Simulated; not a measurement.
# Honeycomb BAs monolayer in a perpendicular field, part 2 of 2

Wanted: the out-of-plane response of the honeycomb BAs monolayer. A positive field points along +c.

Plane-wave DFT, PBE-D3(BJ), built-in PAW.

So far. Step 2 (Relaxing the slab): The lattice constant a goes from 3.390 to 3.375 Å.

## 3. Single point, field 0, start network

A sawtooth potential applies the field, turning back in the middle of the vacuum. With the dipole correction the typed value is the field outside the slab. The induced dipole is small, so the SCF threshold is tight.

The cell differs from the one that the last finished run ended in (c 31.000 → 18.000 Å).

input.yaml

```yaml
crystal:
  lattice:
    - [3.3749560652, 0.0, 0.0]
    - [-1.6874780326, 2.9227976891, 0.0]
    - [0.0, 0.0, 18.0]
  atoms:
    - { symbol: As, position: [0.6666666667, 0.3333333333, 0.5] }
    - { symbol: B, position: [0.3333333333, 0.6666666667, 0.5] }
kpoints:
  mp_grid: { grid: [18, 18, 1] }
  band_path:
    path: [[0, 0, 0], [0.5, 0, 0], [0.33333333, 0.33333333, 0], [0, 0, 0]]
    npoints: 16
hamiltonian:
  xc: pbe
  dispersion: d3bj
scf:
  occupations: { method: fermi_dirac, width: 0.02585 }
  convergence: { dr2_threshold: 1.0e-10 }
efield:
  axis: 3
  dipole_correction: true
  ramp_position: 0.97
  ramp_width: 0.06
  amplitude: 0
output:
  dos: { projected: true, e_range: [-6, 5] }
  write_potential: true
  write_density: true
  volumetric_format: npy
  elf: true
```

Started as:

```sh
dft run input.yaml --threads 2 --pin off --max-ram 3072MiB --backend cpu --events-out ev --progress --plain --runs-dir out
```

Numbers of over 12 decimals in the logs are rounded to 6 here.

The log of the run:

```text
[...]
Crystal: 2 atoms, lattice volume = 177.558 Å³
Basis set: ecut = 420 eV, 3517 PW (Γ)
Bands: 13, of which v1, the nominal top of the filled ones, is band 9 counted from 1 (8 counted from 0)
Symmetry: 6 space group operations
k-points: 37 of 324 (time reversal used)
[...]
SCF iter   1: F=—  HF=-5011.602644 eV  |F-HF|=—  |Δ(HF+E_count)|=         —  Δρ=1.28e-3  dr2=2.89e-3  ethr=1.77e-3  p=0.000 e·Å  D=8.61e-15 V/Å  ΔV_dip=-0.00 eV  dr2_dipole=2.87e-13  V_vac-E_F(+/−)=4.54/4.54 eV  ⟨swp⟩=6.5  Hψ=3077  notcnv=0
efield: sawtooth ramp at fractional position 0.9700 (set: `efield.ramp_position`, or a place that a band, a saddle search or an elastic batch's reference lends), width 0.0600; the density the first Hamiltonian is built on has a dipole p = 0.000 e·Å; the dipole correction subtracts the counter field D = 8.61e-15 V/Å, which shifts the + side's vacuum level by -0.00 eV against the − side's; the planar-averaged density in the ramp window peaks in size at 1.4e-5 e/Å³
[...]
SCF iter   2: F=—  HF=-5011.604853 eV  |F-HF|=—  |Δ(HF+E_count)|=   2.21e-3  Δρ=4.52e-4  dr2=3.19e-4  ethr=1.60e-5  p=-0.000 e·Å  D=-3.83e-7 V/Å  ΔV_dip=0.00 eV  dr2_dipole=7.81e-13  V_vac-E_F(+/−)=4.52/4.52 eV  ⟨swp⟩=2.9  Hψ=1093  notcnv=0
[...]
SCF iter   9: F=-5011.605605 eV  HF=-5011.605605 eV  |F-HF|=4.55e-11  |Δ(HF+E_count)|=  2.29e-10  Δρ=1.32e-7  dr2=1.99e-11  ethr=1.00e-12  p=-0.000 e·Å  D=-1.75e-8 V/Å  ΔV_dip=0.00 eV  dr2_dipole=1.09e-15  V_vac-E_F(+/−)=4.52/4.52 eV  ⟨swp⟩=1.8  Hψ=1709  notcnv=0
the search or the solves at the SCF's close seem to have found levels that the self-consistency loop had missed (the run counts 1). By its estimate they hold under 1e-12 electrons; where the run keeps them, the occupations were computed again with them
SCF 1 converged in 9 iterations: F = -5011.605605 eV  dr2 = 1.99e-11
[...]
NSCF: frozen V_eff on 49 k-points
efield: sawtooth ramp at fractional position 0.9700 (kept from the solve that this one continues, or follows in the run), width 0.0600; the density the first Hamiltonian is built on has a dipole p = -0.000 e·Å; the dipole correction subtracts the counter field D = -1.75e-8 V/Å, which shifts the + side's vacuum level by +0.00 eV against the − side's; the planar-averaged density in the ramp window peaks in size at 1.9e-7 e/Å³
[...]
SCF converged after 9 iterations
Free energy (F): -5011.605605 eV
[...]
Internal energy: -5011.605605 eV  (E = F + TS)
E sigma→0 (E₀):  -5011.605605 eV
Fermi energy:    -2.112595 eV
Dipole field:    D = 0.000000 V/Å  (p = 0.000000 e·Å, saw-weighted, corrected)
Work function:   Φ+ = 4.5191 eV   Φ− = 4.5191 eV
Levels:          The Fermi level and band energies are counted from a zero that moves with the ramp; work functions are not
[...]
--- Band table (eV; the first three rows and the last of 37) ---
  k-point 0: bands = [... 5 lower, -16.3525, -6.4401, -4.0160, -4.0160, 1.1204, 1.3871, 2.1801, 2.3590]
  k-point 1: bands = [... 5 lower, -16.3095, -6.3914, -4.3154, -4.1140, 1.1786, 1.4896, 2.2325, 2.4504]
  k-point 2: bands = [... 5 lower, -16.1812, -6.2458, -5.0654, -4.3726, 1.3219, 1.4888, 2.3885, 2.7795]
  k-point 36: bands = [... 5 lower, -13.4388, -10.3961, -8.5059, -2.4897, -1.7355, 3.9289, 4.1652, 6.0152]
```

It took 10 s on 2 threads of Intel Xeon at 2.70GHz, shared host; peak memory 0.46 GiB.

In the SCF lines HF is the Harris–Foulkes energy and dr2 the Hartree energy of the density residual, in eV; the loop may stop once dr2 is under the threshold and the program's other checks hold. Hψ counts applications of the Hamiltonian.

This step gave:

```
dipole along the normal            : 2.91e-8 e·Å
gap along the path                 : 0.7542 eV
smallest direct gap along the path : 0.7542 eV
ionisation energy, upper face      : 4.896 eV
electron affinity, upper face      : 4.142 eV
gap, the smaller of path and mesh  : 0.7542 eV
```

Running mean over a fixed 2.7 Å (it still follows the layers) of the planar mean; the ramp of the sawtooth is left out. Table of electron's electrostatic potential energy less the Fermi level by z:

```tsv
z (Å)	electron's electrostatic potential energy less the Fermi level (eV)
3.0	4.52
3.5	4.52
4.0	4.52
4.5	4.52
5.0	4.52
5.5	4.50
6.0	4.44
6.5	4.19
7.0	3.13
7.5	0.794
8.0	-1.88
8.5	-3.64
9.0	-4.05
9.5	-3.64
10.0	-1.88
10.5	0.794
11.0	3.13
11.5	4.19
12.0	4.44
12.5	4.50
13.0	4.52
13.5	4.52
14.0	4.52
14.5	4.52
15.0	4.52
```

The density of states has structure finer than the step of the table below, so its rows give means over 0.25 eV, whole bins alone (the curve runs from -6 to 2.35 eV). Peaks (eV: height): -4.020: 1.92, -3.680: 1.69, -3.130: 1.13, -1.450: 1.91, 1.110: 1.36.

Table of density of states by energy, zero at the Fermi level of the run, which the smearing sets inside the gap; means over each step:

```tsv
energy (eV)	density of states (states/eV a cell)
-5.75	0.570
-5.50	0.585
-5.25	0.613
-5.00	0.635
-4.75	0.671
-4.50	0.770
-4.25	1.30
-4.00	1.51
-3.75	1.24
-3.50	1.21
-3.25	0.973
-3.00	1.03
-2.75	0.938
-2.50	0.911
-2.25	0.901
-2.00	0.819
-1.75	0.675
-1.50	0.986
-1.25	0.609
-1.00	0.404
-0.75	0.274
-0.50	0.127
-0.25	1.6e-4
0.00	0
0.25	2.6e-4
0.50	0.138
0.75	0.318
1.00	0.692
1.25	0.837
1.50	0.571
1.75	0.470
2.00	0.427
```

Layers: BAs from below. Projected DOS per atom against energy from the Fermi level; read off at these points:

energy from the Fermi level (eV), projected DOS per atom (states/eV) and a bar:
```
    -5.96      0.276 #########
    -5.78      0.281 #########
    -5.51      0.289 ##########
    -5.33      0.300 ##########
    -5.06      0.309 ##########
    -4.88      0.324 ###########
    -4.61      0.354 ############
    -4.43      0.402 ##############
    -4.16      0.746 #########################
    -4.07      0.888 ##############################
    -3.98      0.798 ###########################
    -3.71      0.736 #########################
    -3.62      0.755 ##########################
    -3.53      0.633 #####################
    -3.26      0.402 ##############
    -3.08      0.538 ##################
    -2.81      0.471 ################
    -2.63      0.452 ###############
    -2.36      0.440 ###############
    -2.18      0.465 ################
    -1.91      0.336 ###########
    -1.73      0.339 ###########
    -1.46      0.614 #####################
    -1.28      0.298 ##########
    -1.01      0.207 #######
    -0.83      0.140 #####
    -0.56      0.094 ###
    -0.38      0.007 
    -0.11      0.000 
     0.07      0.000 
     0.34      0.000 
     0.52      0.078 ###
     0.79      0.147 #####
     0.97      0.257 #########
     1.15      0.551 ###################
     1.24      0.383 #############
     1.42      0.291 ##########
     1.69      0.229 ########
     1.87      0.212 #######
     2.14      0.224 ########
     2.32      0.457 ###############
```

The electronic bands at the labelled points (eV, zero at the Fermi level of the run, which the smearing sets inside the gap):

```tsv
point	band 7	band 8	band 9	band 10	band 11	band 12	band 13
Γ	-4.33	-1.90	-1.90	3.23	3.50	4.29	4.47
halfway	-5.47	-3.36	-3.14	2.87	4.32	4.34	5.40
M	-8.61	-3.98	-1.43	1.07	2.15	7.12	7.72
halfway	-8.44	-5.27	-1.10	0.94	4.10	6.99	7.36
K	-8.28	-6.39	-0.38	0.38	6.04	6.28	8.13
halfway	-5.86	-4.04	-3.05	3.82	4.27	4.68	5.67
Γ	-4.33	-1.90	-1.90	3.23	3.50	4.29	4.47
```

The electronic bands as a text plot (rows in eV, shown from -8.4 to 4.5 only):

```
    4.2 |++++    +++               +                +++++    ++++
    3.7 |++++++++   +             +                 ++ ++++++++++
    3.1 |++++  ++++  +           +                 +         ++++
    2.6 |          ++++++      ++                ++
    2.1 |               +++++++                 +
    1.5 |                 ++                   +
    1.0 |                   ++++++++++      +++
    0.5 |                             ++++++
   -0.1 |
   -0.6 |                            ********
   -1.1 |                      ******        **
   -1.7 |**               *****                *               **
   -2.2 | *****         **                      ***         ****
   -2.8 |   *  ****  ***                           *     ****
   -3.3 |    **    ***                              ***** **
   -3.8 |    ******   *********                     ********
   -4.4 |****   *              ***                 *        *****
   -4.9 |        **               *              **    **
   -5.4 |          *               **          **     *
   -6.0 |           *                **     ***     **
   -6.5 |            *                 *****       *
   -7.0 |             **                         **
   -7.6 |               *                      **
   -8.1 |                ***         **********
         Γ                   M           K                      Γ
```

Valence density in the ca plane at fractional y = 0.333, with atoms of As within 0.2 Å of it. It is the smooth field of the valence electrons, not physical close to the nuclei.

Ten steps, logarithmic in the rise over the least value, from '0' (0 e/Å³) to '9' (24 e/Å³), each cell a mean:
```
00000000000000000001233210000000000000000000
00000000000000000001378520000000000000000000
00000000000000000001489621000000000000000000
00000000000000000001367520000000000000000000
00000000000000000001233210000000000000000000
00000000000000000000112100000000000000000000
00000000000000000000111100000000000000000000
00000000000000000000122110000000000000000000
```
Columns run along c (18.0 Å), rows up along a (3.4 Å). Atoms in or near the plane, at fractional coordinates: As at (0.50, 0.67).

ELF in the ca plane at fractional y = 0.333, with atoms of As within 0.2 Å of it. It is the smooth field of the valence electrons, not physical close to the nuclei.

Values, 5 rows by 16 columns, each cell a mean:
```
0.00 0.00 0.00 0.00 0.00 0.03 0.37 0.61 0.59 0.46 0.06 0.00 0.00 0.00 0.00 0.00
0.00 0.00 0.00 0.00 0.00 0.06 0.52 0.48 0.39 0.59 0.11 0.00 0.00 0.00 0.00 0.00
0.00 0.00 0.00 0.00 0.00 0.03 0.38 0.62 0.59 0.47 0.06 0.00 0.00 0.00 0.00 0.00
0.00 0.00 0.00 0.00 0.00 0.01 0.13 0.51 0.56 0.19 0.01 0.00 0.00 0.00 0.00 0.00
0.00 0.00 0.00 0.00 0.00 0.01 0.12 0.50 0.54 0.18 0.01 0.00 0.00 0.00 0.00 0.00
```
Columns run along c (18.0 Å), rows up along a (3.4 Å). Atoms in or near the plane, at fractional coordinates: As at (0.50, 0.67).

Electrostatic potential energy in the ca plane at fractional y = 0.333, with atoms of As within 0.2 Å of it. With pseudopotentials it is smooth inside the atoms' cores, unlike the true potential.

Values in eV, 5 rows by 16 columns, each cell a mean:
```
  2   2   2   2   2   2   1  -9 -11   1   2   2   2   2   2   2
  2   2   2   2   2   2   1  -7  -6   0   2   2   2   2   2   2
  2   2   2   2   2   2   1  -9 -10   1   2   2   2   2   2   2
  2   2   2   2   2   2   2  -2  -4   2   2   2   2   2   2   2
  2   2   2   2   2   2   2  -2  -3   2   2   2   2   2   2   2
```
Columns run along c (18.0 Å; values clipped at the 3rd and 97th percentile), rows up along a (3.4 Å). Atoms in or near the plane, at fractional coordinates: As at (0.50, 0.67).

The gap is 0.75 eV, with the valence edge 4.90 eV and the conduction edge 4.14 eV under the upper vacuum level.

## 4. Atoms held, field 0.1 V/Å

Changes to input.yaml since step 3:

```diff
@@ -22,7 +22,6 @@
   dipole_correction: true
-  ramp_position: 0.97
-  ramp_width: 0.06
-  amplitude: 0
+  ramp_position: 0.9383
+  ramp_width: 0.1233
+  amplitude: 0.1
 output:
-  dos: { projected: true, e_range: [-6, 5] }
   write_potential: true
@@ -30,2 +29 @@
   volumetric_format: npy
-  elf: true
```

The log of the run:

```text
[...]
Crystal: 2 atoms, lattice volume = 177.558 Å³
Basis set: ecut = 420 eV, 3517 PW (Γ)
Bands: 13, of which v1, the nominal top of the filled ones, is band 9 counted from 1 (8 counted from 0)
Symmetry: 6 space group operations
k-points: 37 of 324 (time reversal used)
[...]
--- Band table (eV; the first three rows and the last of 37) ---
  k-point 0: bands = [... 5 lower, -16.3530, -6.4406, -4.0164, -4.0164, 1.0946, 1.3801, 2.1214, 2.3586]
  k-point 1: bands = [... 5 lower, -16.3100, -6.3918, -4.3159, -4.1144, 1.1516, 1.4841, 2.1728, 2.4526]
  k-point 2: bands = [... 5 lower, -16.1816, -6.2463, -5.0659, -4.3730, 1.2989, 1.4804, 2.3281, 2.7574]
  k-point 36: bands = [... 5 lower, -13.4392, -10.3966, -8.5063, -2.4901, -1.7360, 3.9272, 4.1646, 6.0137]
[key lines of the parts left out:]
SCF converged after 10 iterations
Free energy (F): -5011.606364 eV
Fermi energy:    -2.113034 eV
Dipole field:    D = 0.015482 V/Å  (p = 0.015191 e·Å, saw-weighted, corrected)
```

Elapsed: 9.9 s, on 2 threads; peak memory 0.43 GiB; 19 s of CPU time.

The dipole is 0.0152 e·Å, and the gap 0.754 eV.

## 5. Atoms held, field -0.1 V/Å

Changes to input.yaml since step 4:

```diff
@@ -24,3 +24,3 @@
   ramp_width: 0.1233
-  amplitude: 0.1
+  amplitude: -0.1
 output:
```

The log of the run:

```text
[...]
Crystal: 2 atoms, lattice volume = 177.558 Å³
Basis set: ecut = 420 eV, 3517 PW (Γ)
Bands: 13, of which v1, the nominal top of the filled ones, is band 9 counted from 1 (8 counted from 0)
Symmetry: 6 space group operations
k-points: 37 of 324 (time reversal used)
[...]
--- Band table (eV; the first three rows and the last of 37) ---
  k-point 0: bands = [... 5 lower, -16.3531, -6.4407, -4.0166, -4.0166, 1.0944, 1.3800, 2.1213, 2.3584]
  k-point 1: bands = [... 5 lower, -16.3101, -6.3920, -4.3160, -4.1146, 1.1514, 1.4839, 2.1727, 2.4525]
  k-point 2: bands = [... 5 lower, -16.1818, -6.2464, -5.0660, -4.3732, 1.2987, 1.4802, 2.3280, 2.7576]
  k-point 36: bands = [... 5 lower, -13.4394, -10.3967, -8.5064, -2.4903, -1.7361, 3.9271, 4.1644, 6.0136]
[key lines of the parts left out:]
SCF converged after 10 iterations
Free energy (F): -5011.606364 eV
Fermi energy:    -2.113186 eV
Dipole field:    D = -0.015482 V/Å  (p = -0.015191 e·Å, saw-weighted, corrected)
```

Run time: 11 s. Hardware: 2 threads; peak memory 0.42 GiB; 22 s of CPU time.

The dipole is -0.0152 e·Å, and the gap 0.754 eV.

## 6. Response, atoms held

This step: plane-wave DFT, PBE-D3(BJ), built-in PAW; response to a field along the normal, atoms held.

The dipoles give the slope, and the difference of two potentials shows where the field is screened.

Numbers from this step:

| Property | Result |
| --- | --- |
| equivalent conductor thickness p/(ε₀AE) | 2.787 Å |
| distance between the outer atoms | 0 Å |

Dipole of the cell against applied field:

```tsv
applied field (V/Å)	dipole of the cell (e·Å)
-0.1000	-0.0152
0.0000	2.9e-8
0.1000	0.0152
```

Local field over the applied field, running mean. From the potentials at -0.1 and 0.1 V/Å; running mean over 2.5 Å. The local field over applied field by z:

z (Å), local field over applied field and a bar from the least value:
```
      4.5      0.998 ##############################
      5.0      0.994 ##############################
      5.5      0.981 #############################
      6.0      0.946 ############################
      6.5      0.865 #########################
      7.0      0.720 ####################
      7.5      0.541 ##############
      8.0      0.370 ########
      8.5      0.221 ##
      9.0      0.157 
      9.5      0.221 ##
     10.0      0.370 ########
     10.5      0.541 ##############
     11.0      0.720 ####################
     11.5      0.865 #########################
     12.0      0.946 ############################
     12.5      0.981 #############################
     13.0      0.994 ##############################
     13.5      0.998 ##############################
```

Electrons, planar mean, per unit field. The induced electron density by z:

```tsv
z (Å)	induced electron density (e/Å³ per V/Å)
4.03	2.1e-6
4.32	4.5e-6
4.61	9.4e-6
4.90	1.9e-5
5.04	2.8e-5
5.33	5.6e-5
5.62	1.1e-4
5.90	2.1e-4
6.19	3.8e-4
6.48	6.8e-4
6.77	0.00117
7.06	0.00192
7.20	0.00239
7.49	0.00337
7.78	0.00395
8.06	0.00336
8.35	0.00135
8.64	-2.0e-4
8.93	-1.3e-4
9.07	1.3e-4
9.36	2.0e-4
9.65	-0.00135
9.94	-0.00336
10.22	-0.00395
10.51	-0.00337
10.80	-0.00239
10.94	-0.00192
11.23	-0.00117
11.52	-6.8e-4
11.81	-3.8e-4
12.10	-2.1e-4
12.38	-1.1e-4
12.67	-5.6e-5
12.96	-2.8e-5
13.10	-1.9e-5
13.39	-9.4e-6
13.68	-4.5e-6
13.97	-2.1e-6
```

The smaller of the gaps on the path and on the k-mesh, counted as 0 under 0.03 eV. The gap stays at 0.754 eV for applied field from -0.1 to 0.1 V/Å.

By hand: between -0.1 and 0.1 V/Å the dipole changes by 0.03038 e·Å, a slope of 0.1519 e·Å²/V. A perfect conductor of thickness t has p = ε₀AEt, so t = 180.95 × 0.1519 / 9.864 = 2.79 Å (e/ε₀ = 180.95 V·Å, A in Å²).

The induced dipole is that of a conductor 2.79 Å thick.

## 7. Summary of results

- gap without field: 0.754 eV
- ionisation energy, upper face: 4.90 eV
- electron affinity, upper face: 4.14 eV
- equivalent conductor thickness, atoms held: 2.79 Å

**Reading.** The induced dipole equals that of a perfect conductor 2.79 Å thick, for a flat layer of atoms; an out-of-plane ε follows only once a thickness t is chosen, by 1 − 1/ε = 2.79 Å / t. The gap stays within 0.01 eV of 0.75 eV over the fields run, up to 0.1 V/Å in size. Semilocal functionals give gaps that are too small, and excitons are not included. Spin-orbit coupling is left out.

[Logs are printed without paths, hosts, clocks, repeated set-up lines and the standing remarks that a program may print on its own settings, such as how far it seeks lower states.]

[Hosts, paths, dates, database ids (printed as entryN), source tags and the programs' standing remarks are cut or masked in the printed files.]

[Maps of the electrostatic potential energy from the program leave out the sawtooth potential of an applied field or a dipole correction, so their vacuum need not be flat; planar profiles and work functions include it.]

[The density of states shown here was stored with 400 of the rows of the run's finer table, so its peaks can read low, often by over a quarter, or be missed, and its means over a window can be off by a tenth or more.]
